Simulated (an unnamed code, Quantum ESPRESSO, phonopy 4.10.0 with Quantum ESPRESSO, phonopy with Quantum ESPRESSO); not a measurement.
# BaY (Pm-3m): converging finite-displacement phonons

Aim: how the phonons of BaY (Pm-3m) from displaced cells move with one setting.

Method: DFT PBE, plane waves, GBRV ultrasoft pseudopotentials (first level), in Quantum ESPRESSO 7.5.

The structure was built from a prototype and need not be the compound's stable phase.

**1. Set-up**

It takes space group Pm-3m (No. 221, cubic). The conventional cell has a = 4.501 Å, b = 4.501 Å, c = 4.501 Å, α = 90.00°, β = 90.00°, γ = 90.00°. Nearest to Ba lie 8 Y at 3.90 Å. Y has 8 Ba at 3.90 Å nearest. Farther neighbours are not listed.

Structure file:

```
Ba Y
1.0
     4.50123    0.00000    0.00000
     0.00000    4.50123    0.00000
     0.00000    0.00000    4.50123
Ba Y
1 1
Direct
  0.00000 0.00000 0.00000
  0.50000 0.50000 0.50000
```

**2. A first look**

A cheap run with smearing and empty bands tells whether the crystal has a gap, which sets the smearing width and the k meshes later on.

This step: DFT PBE, scalar-relativistic, plane waves, PAW; PAW set soft_1 (unnamed code).

The input, input.yaml:

```yaml
crystal:
  lattice:
    - [4.50123423, 0.0, 0.0]
    - [0.0, 4.50123423, 0.0]
    - [0.0, 0.0, 4.50123423]
  atoms:
    - { symbol: Ba, position: [0.0, 0.0, 0.0] }
    - { symbol: "Y", position: [0.5, 0.5, 0.5] }
kpoints:
  mp_grid: { grid: [4, 4, 4] }
hamiltonian:
  xc: pbe
  pseudopotentials: { kind: paw, paw: { folder: soft_1 } }
scf:
  occupations: { method: gaussian, width: 0.1 }
output:
  forces: true
  stress: true
  eigenvalues: true
```

The run is started by

```
$ dft run input.yaml --threads 2 --pin off --max-ram 5120MiB --backend cpu --events-out ev --progress --plain --runs-dir out
```

Numbers of over 12 decimals in the logs are rounded to 6 here.

Log:

```text
Engine: dft, x86_64-unknown-linux-gnu
Pseudopotentials: kind: paw
Pseudopotential: Ba, paw, valence charge 10, recommended cutoff 420 eV (normal), soft_1/Ba.paw
Pseudopotential: Y, paw, valence charge 11, recommended cutoff 420 eV (normal), soft_1/Y.paw
Functional definition: PBE
  parameter kappa = 0.804
  parameter beta = 0.066725
  exchange = pbe_x(kappa = kappa, mu = beta*pi^2/3)
  correlation = pbe_c(beta = beta)
Crystal: 2 atoms, lattice volume = 91.200 Å³
Basis set: ecut = 420 eV, 1791 PW (Γ), exchange–correlation on 64×64×64 points (8 copies of the dense FFT grid, shifted against one another)
Bands: 15, of which v1, the nominal top of the filled ones, is band 11 counted from 1 (10 counted from 0)
Symmetry: 48 space group operations
Space group: Pm-3m (ITA 221), of the structure as read, at distance tolerance 4.5e-5 Å
k-points: 10 of 64
Non-local potential: Ba, projectors of the file, l = 0: 3, l = 1: 2, l = 2: 2, l = 3: 2
[...]
E_aug_tail   = 0.000021  (compensation charges beyond the density's cutoff)
  E_ewald      = -1285.165714
  E_smearing   = -0.026471  (= −TS)
  E_closure    = -0.000000  (closes the sum)
  Σ components = -9797.680483   (vs F -9797.680483, Δ=0.00e0)
--- Forces (eV/Å), atoms counted from 1 ---
  atom   1  Ba    -0.00000000    -0.00000000    -0.00000000
  atom   2  Y      0.00000000     0.00000000     0.00000000
  max |Σ_I F_I| component: 3.12e-30 eV/Å
--- Stress (GPa, compression-positive) ---
       -0.631460       0.000000       0.000000
       -0.000000      -0.631460      -0.000000
       -0.000000       0.000000      -0.631460
  P = ⅓ Tr σ = -0.6315 GPa (-6.315 kbar)
--- Band table (eV; the first three rows and the last of 10) ---
  k-point 0: bands = [... 7 lower, -5.6984, 3.8678, 6.5042, 6.5042, 8.9375, 8.9375, 8.9375, 10.7955]
  k-point 1: bands = [... 7 lower, -5.6909, 4.5528, 6.8179, 6.8630, 8.8174, 8.8174, 9.1437, 9.7416]
  k-point 2: bands = [... 7 lower, -5.6833, 6.0325, 6.1732, 7.5742, 8.5351, 8.8022, 8.8022, 9.4177]
  k-point 9: bands = [... 7 lower, -5.9093, 7.3256, 7.3256, 7.3256, 8.0214, 8.0214, 8.0214, 9.8473]
[key lines of the parts left out:]
SCF converged after 7 iterations
Free energy (F): -9797.680483 eV
Fermi energy:    7.405797 eV
```

The job ended after 0.81 s (2 threads of Intel Xeon at 2.70GHz, shared host; peak memory 0.34 GiB).

Numbers from this step:

* pressure: -0.6315 GPa
* volume per atom: 45.60 Å³
* gap on the k-mesh: 0 eV

No gap opens on this mesh, so smearing is kept; the start stands at -0.63 GPa.

**3. Relaxing the cell, Quantum ESPRESSO PBE**

A level has its own equilibrium cell, which is sought here. Plane waves with GBRV ultrasoft potentials: the basis doesn't move with the atoms and converges with the cutoff.

This step: DFT PBE, plane waves, GBRV ultrasoft pseudopotentials (Quantum ESPRESSO 7.5).

The input, relax.py:

```python
import os
import numpy as np
from ase.io import read, write
from ase.calculators.espresso import Espresso, EspressoProfile
from ase.constraints import FixSymmetry
from ase.optimize import BFGS
from ase.filters import FrechetCellFilter

def calculator(label):
    return Espresso(profile=EspressoProfile(command='mpirun -n 2 pw.x -nk 2', pseudo_dir=os.path.abspath('pseudo')), directory=label,
                    pseudopotentials={'Ba': 'Ba.upf', 'Y': 'Y.upf'}, kpts=(10, 10, 10),
                    input_data=dict(ecutwfc=54.0, ecutrho=324.0, occupations='smearing', smearing='fd', degauss=0.00735, conv_thr=1e-10,
                                    mixing_beta=0.7, electron_maxstep=200, tprnfor=True, tstress=True))

atoms = read('POSCAR')
atoms.set_constraint(FixSymmetry(atoms, symprec=1e-3))
atoms.calc = calculator('relax')
opt = BFGS(FrechetCellFilter(atoms), trajectory='relax.traj')
if not opt.run(fmax=0.002, steps=80):
    raise RuntimeError('relaxation not converged')
print('cell', atoms.cell.cellpar().round(4), 'volume per atom', round(atoms.get_volume() / len(atoms), 4))
```

The input, POSCAR:

```
Ba Y 
 1.0000000000000000
     4.5012342299999997    0.0000000000000000    0.0000000000000000
     0.0000000000000000    4.5012342299999997    0.0000000000000000
     0.0000000000000000    0.0000000000000000    4.5012342299999997
 Ba  Y  
   1   1
Direct
  0.0000000000000000  0.0000000000000000  0.0000000000000000
  0.4999999999999999  0.4999999999999999  0.4999999999999999
```

The run is started by

```
$ python relax.py
```

Log:

```text
[clock times left out]
Step          Energy          fmax
BFGS:    0    -2218.397506        0.234503
BFGS:    1    -2218.399688        0.210957
BFGS:    2    -2218.408474        0.007009
BFGS:    3    -2218.408499        0.000199
cell [ 4.4289  4.4289  4.4289 90.     90.     90.    ] volume per atom 43.4369
```

Step by step:

```
step  energy less that of the first step (eV)  volume (Å³)
   1                                   0.0000        91.20
   2                                  -0.0022        90.74
   3                                  -0.0110        86.75
   4                                  -0.0110        86.87
```

```
conventional cell, symmetrised  before  after  change
                         a (Å)   4.501  4.429  -1.6 %
                         b (Å)   4.501  4.429  -1.6 %
                         c (Å)   4.501  4.429  -1.6 %
              volume (Å³/atom)   45.60  43.44  -4.7 %
```

Final coordinates:

```
Ba Y
1.0
     4.42890    0.00000    0.00000
     0.00000    4.42890    0.00000
     0.00000    0.00000    4.42890
Ba Y
1 1
Direct
  0.00000 0.00000 0.00000
  0.50000 0.50000 0.50000
```

Numbers from this step:

* volume per atom: 43.44 Å³

The cutoff is raised for this step, since the stress converges more slowly than the forces and a low one would shrink the cell.

**4. Forces on displaced atoms, shift 0.02 Å**

At the zone centre all cells move alike, so single atoms of the unit cell are moved, by 0.02 Å along the few directions that symmetry leaves unlike.

The input, forces.py:

```python
import os
import numpy as np
from ase.io import read, write
from ase.calculators.espresso import Espresso, EspressoProfile
from glob import glob

def calculator(label):
    return Espresso(profile=EspressoProfile(command='mpirun -n 2 pw.x -nk 2', pseudo_dir=os.path.abspath('pseudo')), directory=label,
                    pseudopotentials={'Ba': 'Ba.upf', 'Y': 'Y.upf'}, kpts=(10, 10, 10),
                    input_data=dict(ecutwfc=40.0, ecutrho=240.0, occupations='smearing', smearing='fd', degauss=0.00735, conv_thr=1e-10,
                                    mixing_beta=0.7, electron_maxstep=200, tprnfor=True, tstress=False))

forces = []
for name in sorted(glob('POSCAR-*')):
    atoms = read(name, format='vasp')
    atoms.calc = calculator(name.replace('POSCAR', 'disp'))
    forces.append(atoms.get_forces())
    print(name, 'energy', round(atoms.get_potential_energy(), 6), 'eV  largest force', round(float(abs(forces[-1]).max()), 5), 'eV/A', flush=True)
np.save('forces.npy', np.array(forces))
```

The input, POSCAR:

```
Ba Y 
 1.0000000000000000
     4.4289034999999979    0.0000000000000000    0.0000000000000000
     0.0000000000000000    4.4289034999999979    0.0000000000000000
     0.0000000000000000    0.0000000000000000    4.4289034999999979
 Ba  Y  
   1   1
Direct
  0.0000000000000000  0.0000000000000000  0.0000000000000000
  0.5000000000000000  0.5000000000000000  0.5000000000000000
```

The input, displace.py:

```python
import phonopy
from phonopy.interface.calculator import read_crystal_structure, write_supercells_with_displacements

cell, info = read_crystal_structure('POSCAR', interface_mode='vasp')
ph = phonopy.Phonopy(cell, supercell_matrix=[1, 1, 1], primitive_matrix='P')
ph.generate_displacements(distance=0.02)
write_supercells_with_displacements('vasp', ph.supercell, ph.supercells_with_displacements)
ph.save('phonopy_disp.yaml')
print(len(ph.supercells_with_displacements), 'displaced supercells of', len(ph.supercell), 'atoms')
```

The run is started by

```
$ python displace.py
$ python forces.py
```

Log:

```text
POSCAR-001 energy -2218.400862 eV  largest force 0.04264 eV/A
POSCAR-002 energy -2218.400867 eV  largest force 0.0424 eV/A
```

The largest force component is 0.043 eV/Å. The forces are taken at 40 Ry, well under the cutoff of the relaxation, so they carry a larger basis error.

**5. Force constants by phonopy, shift 0.02 Å**

Forces over shifts give the constants, symmetry fills in the rest, and the drift of the forces is removed so that the acoustic modes vanish at Γ.

The input, phonons.py:

```python
import numpy as np
import phonopy

ph = phonopy.load('phonopy_disp.yaml', produce_fc=False, is_nac=False)
f = np.load('forces.npy')
ph.forces = f - f.mean(axis=1, keepdims=True)
ph.produce_force_constants()
ph.symmetrize_force_constants()
ph.run_qpoints([[0, 0, 0]])
print('THz', np.round(ph.qpoints.frequencies[0], 3))
ph.set_irreps([0, 0, 0], degeneracy_tolerance=0.05)
ph.show_irreps()
```

The run is started by

```
$ python phonons.py
```

Log:

```text
THz [-0.    -0.     0.     3.103  3.103  3.103]

-------------------------------
  Irreducible representations
-------------------------------
q-point: [0. 0. 0.]
Point group: m-3m
Point group at q-point: m-3m

Original rotation matrices:

     1         2         3         4         5         6
 --------  --------  --------  --------  --------  --------
  1  0  0  -1  0  0   0 -1  0   0  1  0  -1  0  0   1  0  0
  0  1  0   0 -1  0   1  0  0  -1  0  0   0 -1  0   0  1  0
  0  0  1   0  0 -1   0  0  1   0  0 -1   0  0  1   0  0 -1

     7         8         9        10        11        12
 --------  --------  --------  --------  --------  --------
  0  1  0   0 -1  0   1  0  0  -1  0  0   0 -1  0   0  1  0
 -1  0  0   1  0  0   0 -1  0   0  1  0  -1  0  0   1  0  0
  0  0  1   0  0 -1   0  0 -1   0  0  1   0  0 -1   0  0  1

    13        14        15        16        17        18
 --------  --------  --------  --------  --------  --------
 -1  0  0   1  0  0   0  1  0   0 -1  0   0  0  1   0  0 -1
  0  1  0   0 -1  0   1  0  0  -1  0  0   1  0  0  -1  0  0
  0  0 -1   0  0  1   0  0 -1   0  0  1   0  1  0   0 -1  0

    19        20        21        22        23        24
 --------  --------  --------  --------  --------  --------
  0  0  1   0  0 -1   0  0  1   0  0 -1   0  0  1   0  0 -1
  0 -1  0   0  1  0  -1  0  0   1  0  0   0  1  0   0 -1  0
  1  0  0  -1  0  0   0 -1  0   0  1  0  -1  0  0   1  0  0

    25        26        27        28        29        30
 --------  --------  --------  --------  --------  --------
  0  0 -1   0  0  1   0  0 -1   0  0  1   0  0 -1   0  0  1
  1  0  0  -1  0  0   0 -1  0   0  1  0  -1  0  0   1  0  0
  0 -1  0   0  1  0  -1  0  0   1  0  0   0  1  0   0 -1  0

    31        32        33        34        35        36
 --------  --------  --------  --------  --------  --------
  0  0 -1   0  0  1   0  1  0   0 -1  0   1  0  0  -1  0  0
[...]
37        38        39        40        41        42
 --------  --------  --------  --------  --------  --------
[...]
43        44        45        46        47        48
 --------  --------  --------  --------  --------  --------
[...]
Transformation matrix:

 1.000  0.000  0.000
 0.000  1.000  0.000
 0.000  0.000  1.000

Rotation matrices after transformation matrix:

     E         i        C4        S4       C4^2       sgh
 --------  --------  --------  --------  --------  --------
[...]
C4        S4       C4^2       sgh       C2        sgd
 --------  --------  --------  --------  --------  --------
[...]
C4^2       sgh       C2        sgd       C3        S6
 --------  --------  --------  --------  --------  --------
[...]
C2        sgd       C3        S6        C4        S4
 --------  --------  --------  --------  --------  --------
[...]
C3        S6        C2        sgd       C3        S6
 --------  --------  --------  --------  --------  --------
[...]
C4        S4        C3        S6        C4        S4
 --------  --------  --------  --------  --------  --------
[...]
0  1  0   0 -1  0   0  0  1   0  0 -1   0  0  1   0  0 -1
  1  0  0  -1  0  0   1  0  0  -1  0  0   0 -1  0   0  1  0

    C3        S6        C2        sgd       C3        S6
 --------  --------  --------  --------  --------  --------
  0 -1  0   0  1  0  -1  0  0   1  0  0   0 -1  0   0  1  0
  0  0  1   0  0 -1   0  0  1   0  0 -1   0  0 -1   0  0  1
 -1  0  0   1  0  0   0  1  0   0 -1  0   1  0  0  -1  0  0

    C2        sgd       C3        S6        C4        S4
 --------  --------  --------  --------  --------  --------
 -1  0  0   1  0  0   0  1  0   0 -1  0   1  0  0  -1  0  0
  0  0 -1   0  0  1   0  0 -1   0  0  1   0  0 -1   0  0  1
  0 -1  0   0  1  0  -1  0  0   1  0  0   0  1  0   0 -1  0

Character table:

  1 (  -0.000): T1u
    ( 3,   0.0) ( 3, 180.0) ( 1,   0.0) ( 1, 180.0) ( 1, 180.0) ( 1,   0.0)
    ( 1,   0.0) ( 1, 180.0) ( 1, 180.0) ( 1,   0.0) ( 1, 180.0) ( 1,   0.0)
    ( 1, 180.0) ( 1,   0.0) ( 1, 180.0) ( 1,   0.0) ( 0,   0.0) ( 0,   0.0)
    ( 1, 180.0) ( 1,   0.0) ( 0,   0.0) ( 0,   0.0) ( 1,   0.0) ( 1, 180.0)
    ( 0,   0.0) ( 0,   0.0) ( 1, 180.0) ( 1,   0.0) ( 0,   0.0) ( 0,   0.0)
    ( 1,   0.0) ( 1, 180.0) ( 0,   0.0) ( 0,   0.0) ( 1,   0.0) ( 1, 180.0)
    ( 0,   0.0) ( 0,   0.0) ( 1, 180.0) ( 1,   0.0) ( 0,   0.0) ( 0,   0.0)
    ( 1, 180.0) ( 1,   0.0) ( 0,   0.0) ( 0,   0.0) ( 1,   0.0) ( 1, 180.0)

  4 (   3.103): T1u
    ( 3,   0.0) ( 3, 180.0) ( 1,   0.0) ( 1, 180.0) ( 1, 180.0) ( 1,   0.0)
    ( 1,   0.0) ( 1, 180.0) ( 1, 180.0) ( 1,   0.0) ( 1, 180.0) ( 1,   0.0)
    ( 1, 180.0) ( 1,   0.0) ( 1, 180.0) ( 1,   0.0) ( 0,   0.0) ( 0,   0.0)
    ( 1, 180.0) ( 1,   0.0) ( 0,   0.0) ( 0,   0.0) ( 1,   0.0) ( 1, 180.0)
    ( 0,   0.0) ( 0,   0.0) ( 1, 180.0) ( 1,   0.0) ( 0,   0.0) ( 0,   0.0)
    ( 1,   0.0) ( 1, 180.0) ( 0,   0.0) ( 0,   0.0) ( 1,   0.0) ( 1, 180.0)
    ( 0,   0.0) ( 0,   0.0) ( 1, 180.0) ( 1,   0.0) ( 0,   0.0) ( 0,   0.0)
    ( 1, 180.0) ( 1,   0.0) ( 0,   0.0) ( 0,   0.0) ( 1,   0.0) ( 1, 180.0)
```

Worked out from the results:

```yaml
highest_optical_zone_centre_mode_no_lo_to_term: 103.5 cm⁻¹
lowest_optical_zone_centre_mode: 103.5 cm⁻¹
```

No LO-TO term; unit eigenvectors of the mass-weighted matrix. The modes at Γ (shares of kinetic energy by element, %):

| mode | frequency (cm⁻¹) | symmetry | Ba % | Y % |
| --- | --- | --- | --- | --- |
| 1 | 0.0 | T1u | 61 | 39 |
| 2 | 0.0 | T1u | 61 | 39 |
| 3 | 0.0 | T1u | 61 | 39 |
| 4 | 103.5 | T1u | 39 | 61 |
| 5 | 103.5 | T1u | 39 | 61 |
| 6 | 103.5 | T1u | 39 | 61 |

Displacements in mode 6 (103.5 cm⁻¹), the largest set to 1:
```
Ba1  0.00  0.00 -0.65
Y2   0.00  0.00  1.00
```

The lowest optical mode at Γ lies at 104 cm⁻¹.

**6. Forces on displaced atoms, shift 0.001 Å**

A small shift can drown in the noise of the forces and a large one picks up anharmonic terms, so the shift is scanned.

forces.py is that of step 4.

POSCAR is that of step 4.

displace.py, as its differences from that of step 4:

```diff
@@ -5,3 +5,3 @@
 ph = phonopy.Phonopy(cell, supercell_matrix=[1, 1, 1], primitive_matrix='P')
-ph.generate_displacements(distance=0.02)
+ph.generate_displacements(distance=0.001)
 write_supercells_with_displacements('vasp', ph.supercell, ph.supercells_with_displacements)
```

The run is started by

```
$ python displace.py
$ python forces.py
```

Log:

```text
POSCAR-001 energy -2218.401287 eV  largest force 0.00214 eV/A
POSCAR-002 energy -2218.401287 eV  largest force 0.00212 eV/A
```

The largest force component is 0.0021 eV/Å; forces this small want a tight SCF.

**7. From forces to phonons, shift 0.001 Å**

phonons.py is that of step 5.

The run is started by

```
$ python phonons.py
```

Log:

```text
THz [-0.     0.     0.     3.106  3.106  3.106]

-------------------------------
  Irreducible representations
-------------------------------
q-point: [0. 0. 0.]
Point group: m-3m
Point group at q-point: m-3m

Original rotation matrices:

     1         2         3         4         5         6
 --------  --------  --------  --------  --------  --------
  1  0  0  -1  0  0   0 -1  0   0  1  0  -1  0  0   1  0  0
  0  1  0   0 -1  0   1  0  0  -1  0  0   0 -1  0   0  1  0
  0  0  1   0  0 -1   0  0  1   0  0 -1   0  0  1   0  0 -1

     7         8         9        10        11        12
 --------  --------  --------  --------  --------  --------
[...]
13        14        15        16        17        18
 --------  --------  --------  --------  --------  --------
[...]
37        38        39        40        41        42
[...]
43        44        45        46        47        48
[...]
Transformation matrix:

 1.000  0.000  0.000
 0.000  1.000  0.000
 0.000  0.000  1.000

[...]
C4        S4       C4^2       sgh       C2        sgd
[...]
C4^2       sgh       C2        sgd       C3        S6
[...]
C2        sgd       C3        S6        C4        S4
[...]
C3        S6        C2        sgd       C3        S6
[...]
C4        S4        C3        S6        C4        S4
[...]
C3        S6        C2        sgd       C3        S6
 --------  --------  --------  --------  --------  --------
[...]
C2        sgd       C3        S6        C4        S4
 --------  --------  --------  --------  --------  --------
[...]
0  0 -1   0  0  1   0  0 -1   0  0  1   0  0 -1   0  0  1
  0 -1  0   0  1  0  -1  0  0   1  0  0   0  1  0   0 -1  0

Character table:

  1 (  -0.000): T1u
    ( 3,   0.0) ( 3, 180.0) ( 1,   0.0) ( 1, 180.0) ( 1, 180.0) ( 1,   0.0)
    ( 1,   0.0) ( 1, 180.0) ( 1, 180.0) ( 1,   0.0) ( 1, 180.0) ( 1,   0.0)
    ( 1, 180.0) ( 1,   0.0) ( 1, 180.0) ( 1,   0.0) ( 0,   0.0) ( 0,   0.0)
[...]
4 (   3.106): T1u
[...]
( 0,   0.0) ( 0,   0.0) ( 1, 180.0) ( 1,   0.0) ( 0,   0.0) ( 0,   0.0)
    ( 1, 180.0) ( 1,   0.0) ( 0,   0.0) ( 0,   0.0) ( 1,   0.0) ( 1, 180.0)
```

The highest optical mode goes from 103.5 cm⁻¹ in the first run to 103.6 cm⁻¹ in the same cell.

**8. The two compared: Quantum ESPRESSO PBE GBRV ultrasoft 40 (own cell), shift 0.02 A and Quantum ESPRESSO PBE GBRV ultrasoft 40, shift 0.001 A**

Modes are matched by rank at each shared wavevector, so modes of unlike symmetry can be paired where their order differs.

Worked out from the results:

- root-mean-square difference: 0.1 cm⁻¹
- largest difference: 0.1 cm⁻¹

Mode numbers are those of the first run; the acoustic modes at Γ are left out. Frequencies side by side, by row:

```csv
q (reciprocal lattice),mode,"Quantum ESPRESSO PBE GBRV ultrasoft 40 (own cell), shift 0.02 A (cm⁻¹)","Quantum ESPRESSO PBE GBRV ultrasoft 40, shift 0.001 A (cm⁻¹)"
0 0 0,4,103.5,103.6
0 0 0,5,103.5,103.6
0 0 0,6,103.5,103.6
```

The largest difference on the solved modes is 0.10 cm⁻¹, 0.097 % of the first level's highest frequency.

**9. Displaced cells, shift 0.005 Å**

forces.py is that of step 6.

POSCAR is that of step 6.

displace.py, as its differences from that of step 6:

```diff
@@ -5,3 +5,3 @@
 ph = phonopy.Phonopy(cell, supercell_matrix=[1, 1, 1], primitive_matrix='P')
-ph.generate_displacements(distance=0.001)
+ph.generate_displacements(distance=0.005)
 write_supercells_with_displacements('vasp', ph.supercell, ph.supercells_with_displacements)
```

The run is started by

```
$ python displace.py
$ python forces.py
```

Log:

```text
POSCAR-001 energy -2218.401261 eV  largest force 0.01066 eV/A
POSCAR-002 energy -2218.401262 eV  largest force 0.0106 eV/A
```

The largest force component is 0.011 eV/Å.

[end of part 1 of 2]

[Host names and launcher messages were left out of these logs when they were recorded.]

[Logs are printed without paths, hosts, clocks, repeated set-up lines and the standing remarks that a program may print on its own settings, such as how far it seeks lower states.]

[Hosts, paths, dates, database ids (printed as entryN), source tags and the programs' standing remarks are cut or masked in the printed files.]
